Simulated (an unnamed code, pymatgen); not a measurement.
# TiB6: diffraction from a script

Wanted: positions, intensities and indices of the lines of TiB6. The structure is made up (other elements in a known structure type) and was relaxed with DFT (PBE) in that symmetry; it need not be stable.

Library: pymatgen 2026.9.24; kinematic powder X-ray diffraction, neutral independent atoms without anomalous dispersion, Lorentz-polarisation factor of an unpolarised beam without monochromator. For the neutron runs: kinematic powder neutron diffraction, constant wavelength, bound coherent scattering lengths of natural elements, Lorentz factor 1/(sin² θ cos θ), nuclear scattering alone.

## Run 1: Cu Kα1 X-rays, λ = 1.54056 Å

sample.cif:

```cif
data_sample
_cell_length_a 4.05389
_cell_length_b 4.05389
_cell_length_c 4.05389
_cell_angle_alpha 90.0000
_cell_angle_beta 90.0000
_cell_angle_gamma 90.0000
_space_group_name_H-M_alt 'Pm-3m'
_space_group_IT_number 221
loop_
_space_group_symop_operation_xyz
  'x,y,z'
  '-x,-y,-z'
  '-y,x,z'
  'y,-x,-z'
  '-x,-y,z'
  'x,y,-z'
  'y,-x,z'
  '-y,x,-z'
  'x,-y,-z'
  '-x,y,z'
  '-y,-x,-z'
  'y,x,z'
  '-x,y,-z'
  'x,-y,z'
  'y,x,-z'
  '-y,-x,z'
  'z,x,y'
  '-z,-x,-y'
  'z,-y,x'
  '-z,y,-x'
  'z,-x,-y'
  '-z,x,y'
  'z,y,-x'
  '-z,-y,x'
  '-z,x,-y'
  'z,-x,y'
  '-z,-y,-x'
  'z,y,x'
  '-z,-x,y'
  'z,x,-y'
  '-z,y,x'
  'z,-y,-x'
  'y,z,x'
  '-y,-z,-x'
  'x,z,-y'
  '-x,-z,y'
  '-y,z,-x'
  'y,-z,x'
  '-x,z,y'
  'x,-z,-y'
  '-y,-z,x'
  'y,z,-x'
  '-x,-z,-y'
  'x,z,y'
  'y,-z,-x'
  '-y,z,x'
  'x,-z,y'
  '-x,z,-y'
loop_
_atom_site_label
_atom_site_type_symbol
_atom_site_fract_x
_atom_site_fract_y
_atom_site_fract_z
_atom_site_occupancy
  Ti1 Ti 0.000000 0.000000 0.000000 1
  B1 B 0.500000 0.500000 0.80201 1
```

run.py:

```python
from pymatgen.analysis.diffraction.xrd import XRDCalculator
from pymatgen.core import Structure

s = Structure.from_file("sample.cif")
print(s.composition.formula, "|", len(s), "sites | density %.3f g/cm^3" % s.density)
calc = XRDCalculator(wavelength="CuKa1", debye_waller_factors={"Ti": 1.17, "B": 1.58})
pat = calc.get_pattern(s, two_theta_range=(10, 80))
print("2theta      d       I   hkl x multiplicity")
for tt, d, i, hkls in zip(pat.x, pat.d_hkls, pat.y, pat.hkls):
    if i >= 1:
        print("%7.3f %7.4f %7.2f  " % (tt, d, i) + " ".join("(" + " ".join(map(str, h["hkl"])) + ")x%d" % h["multiplicity"] for h in hkls))
```

```console
$ python run.py
```

```text
Ti1 B6 | 7 sites | density 2.810 g/cm^3
2theta      d       I   hkl x multiplicity
 21.907  4.0539   11.67  (1 0 0)x6
 31.176  2.8665  100.00  (1 1 0)x12
 38.429  2.3405   47.44  (1 1 1)x8
 44.670  2.0269   23.42  (2 0 0)x6
 50.286  1.8130   35.20  (2 1 0)x24
 55.476  1.6550    7.92  (2 1 1)x24
 65.018  1.4333    4.38  (2 2 0)x12
 69.505  1.3513   23.40  (2 2 1)x24 (3 0 0)x6
 73.864  1.2820   15.99  (3 1 0)x24
 78.129  1.2223    5.67  (3 1 1)x24
```

Time and hardware: 0.76 s on 4 threads of AMD EPYC 9B45 (Zen 5) (shared host), peak memory 0.16 GiB.

10 lines are printed; the strongest is 110 at 31.18° (d = 2.866 Å).

## Run 2: neutrons of λ = 1.494 Å (absorption by B left out)

run.py:

```python
from pymatgen.analysis.diffraction.neutron import NDCalculator
from pymatgen.core import Lattice, Structure

s = Structure.from_spacegroup(
    "Pm-3m", Lattice.cubic(4.05389),
    ["Ti", "B"],
    [[0, 0, 0],
     [0.5, 0.5, 0.80201]], tol=1e-3)
print(s.composition.formula, "|", len(s), "sites | density %.3f g/cm^3" % s.density)
calc = NDCalculator(wavelength=1.494)
pat = calc.get_pattern(s, two_theta_range=(10, 90))
rows = sorted(zip(pat.y, pat.x, pat.d_hkls, pat.hkls), key=lambda r: -r[0])[:25]
print("the strongest lines\n     I   2theta       d  hkl")
for i, tt, d, hkls in rows:
    print("%6.1f %8.3f %7.4f  " % (i, tt, d) + " ".join("(" + " ".join(map(str, h["hkl"])) + ")x%d" % h["multiplicity"] for h in hkls))
```

```console
$ python run.py
```

```text
Ti1 B6 | 7 sites | density 2.810 g/cm^3
the strongest lines
     I   2theta       d  hkl
 100.0   21.237  4.0539  (1 0 0)x6
  65.3   67.119  1.3513  (3 0 0)x6 (2 2 1)x24
  56.7   53.662  1.6550  (2 1 1)x24
  25.9   79.333  1.1703  (2 2 2)x8
  18.7   83.270  1.1243  (3 2 0)x24
  16.9   71.282  1.2820  (3 1 0)x24
   7.2   87.176  1.0834  (3 2 1)x48
   6.0   62.824  1.4333  (2 2 0)x12
   5.1   43.251  2.0269  (2 0 0)x6
   4.7   37.224  2.3405  (1 1 1)x8
   3.0   75.345  1.2223  (3 1 1)x24
   0.9   48.665  1.8130  (2 1 0)x24
   0.0   30.211  2.8665  (1 1 0)x12
```

Run time: 0.76 s on 4 threads of AMD EPYC 9B45 (Zen 5), on a shared host, peak memory 0.17 GiB.

13 lines are printed; the strongest is 100 at 21.24° (d = 4.054 Å).

**Reading.** The cell of run 1 is cubic, Pm-3m. In the true structure no condition holds for general hkl: the lattice is primitive. The space group sets no further condition on zones or rows. Absences alone leave P23, Pm-3, P432, P-43m and Pm-3m; intensities must choose among them.

[Logs are printed without paths, hosts, clocks, repeated set-up lines and the standing remarks that a program may print on its own settings, such as how far it seeks lower states.]

[A formula made up here can match a known compound.]
